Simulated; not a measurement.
## Zr2CCl2 MXene bilayer, AA: dipole of the cell against applied field, fitted and tested on a withheld row

System: Zr2CCl2 MXene bilayer, AA, 4 Cl, 4 Zr and 2 C in the cell. Cell as run: a = 3.371, b = 3.371, c = 32.655 Å, angles 90.0, 90.0, 120.0°, 10 atoms. From the study “Zr2CCl2 MXene bilayer (AA) in a perpendicular field”.

Method: plane-wave DFT, PBEsol-D3(BJ), built-in PAW; response to a field along the normal, atoms held. The program's warnings: vacuum below Fermi and xc potential rough in thin density. There is no gap over 0.03 eV, with or without the field. The main runs have no spin polarisation; a magnetic state could lie lower and would change these results. The field series itself is without spin-orbit coupling.

The table, with one value held back:

| applied field (V/Å) | dipole of the cell (e·Å) |
| --- | --- |
| -0.2 | -0.1730 |
| -0.1 | -0.0865 |
| 0 | 0.0000 |
| 0.1 | 0.0865 |
| 0.2 | ? |
| 0.35 | 0.3028 |

Q: Fit the rows given and predict the dipole of the cell at applied field = 0.2 V/Å.

**Law.** In a weak field the induced dipole is proportional to the field, so the points should lie on a straight line whose intercept is the permanent dipole. In symbols, p = c0 + c1 F, with dipole of the cell in e·Å.

**Fit.** Least squares on 5 rows: the means are 0.03 for F and 0.02596 for the value; the sums about the means are Sxx = 0.178 and Sxy = 0.153986. So c1 = Sxy/Sxx = 0.86509 and c0 = 0.02596 − c1 × 0.03 = 7.3034e-6.

| applied field (V/Å) | computed | fit | computed − fit |
| --- | --- | --- | --- |
| -0.2 | -0.1730 | -0.17301 | 0.00001 |
| -0.1 | -0.0865 | -0.08650 | 0.00000 |
| 0 | 0.0000 | 0.00001 | -0.00001 |
| 0.1 | 0.0865 | 0.08652 | -0.00002 |
| 0.35 | 0.3028 | 0.30279 | 0.00001 |

The slope, 0.865 e Å²/V, is the response of the cell; times 14.40 eV Å it is a polarisability volume α of 12.5 Å³. Over the cell's area of 9.84 Å², 4πα/A = 15.9 Å, which in a slab model is d (1 − 1/ε).

**Prediction.** At applied field = 0.2 V/Å the law predicts 0.17303 e·Å. The computed value is 0.1730 e·Å, within one unit of its last digit of the prediction. The row lies between fitted rows, so this is an interpolation. The miss is of the size of the rounding of the printed values.

Wall times in the study that this comes from, which may hold more runs than are used here (PBEsol-D3(BJ), Zr2CCl2, 10 atoms, k-mesh 18×18×1, cutoff 420 eV), all on 4 threads of Intel Xeon Platinum 8375C at 2.90GHz (Ice Lake), shared host:

| run | runs | wall time |
| --- | --- | --- |
| SCF, bands and DOS | 2 | 43 to 50 s each |
| SCF and bands | 4 | 33 to 34 s each |

[Hosts, paths, dates, database ids (printed as entryN), source tags and the programs' standing remarks are cut or masked in the printed files.]

[Maps of the electrostatic potential energy from the program leave out the sawtooth potential of an applied field or a dipole correction, so their vacuum need not be flat; planar profiles and work functions include it.]
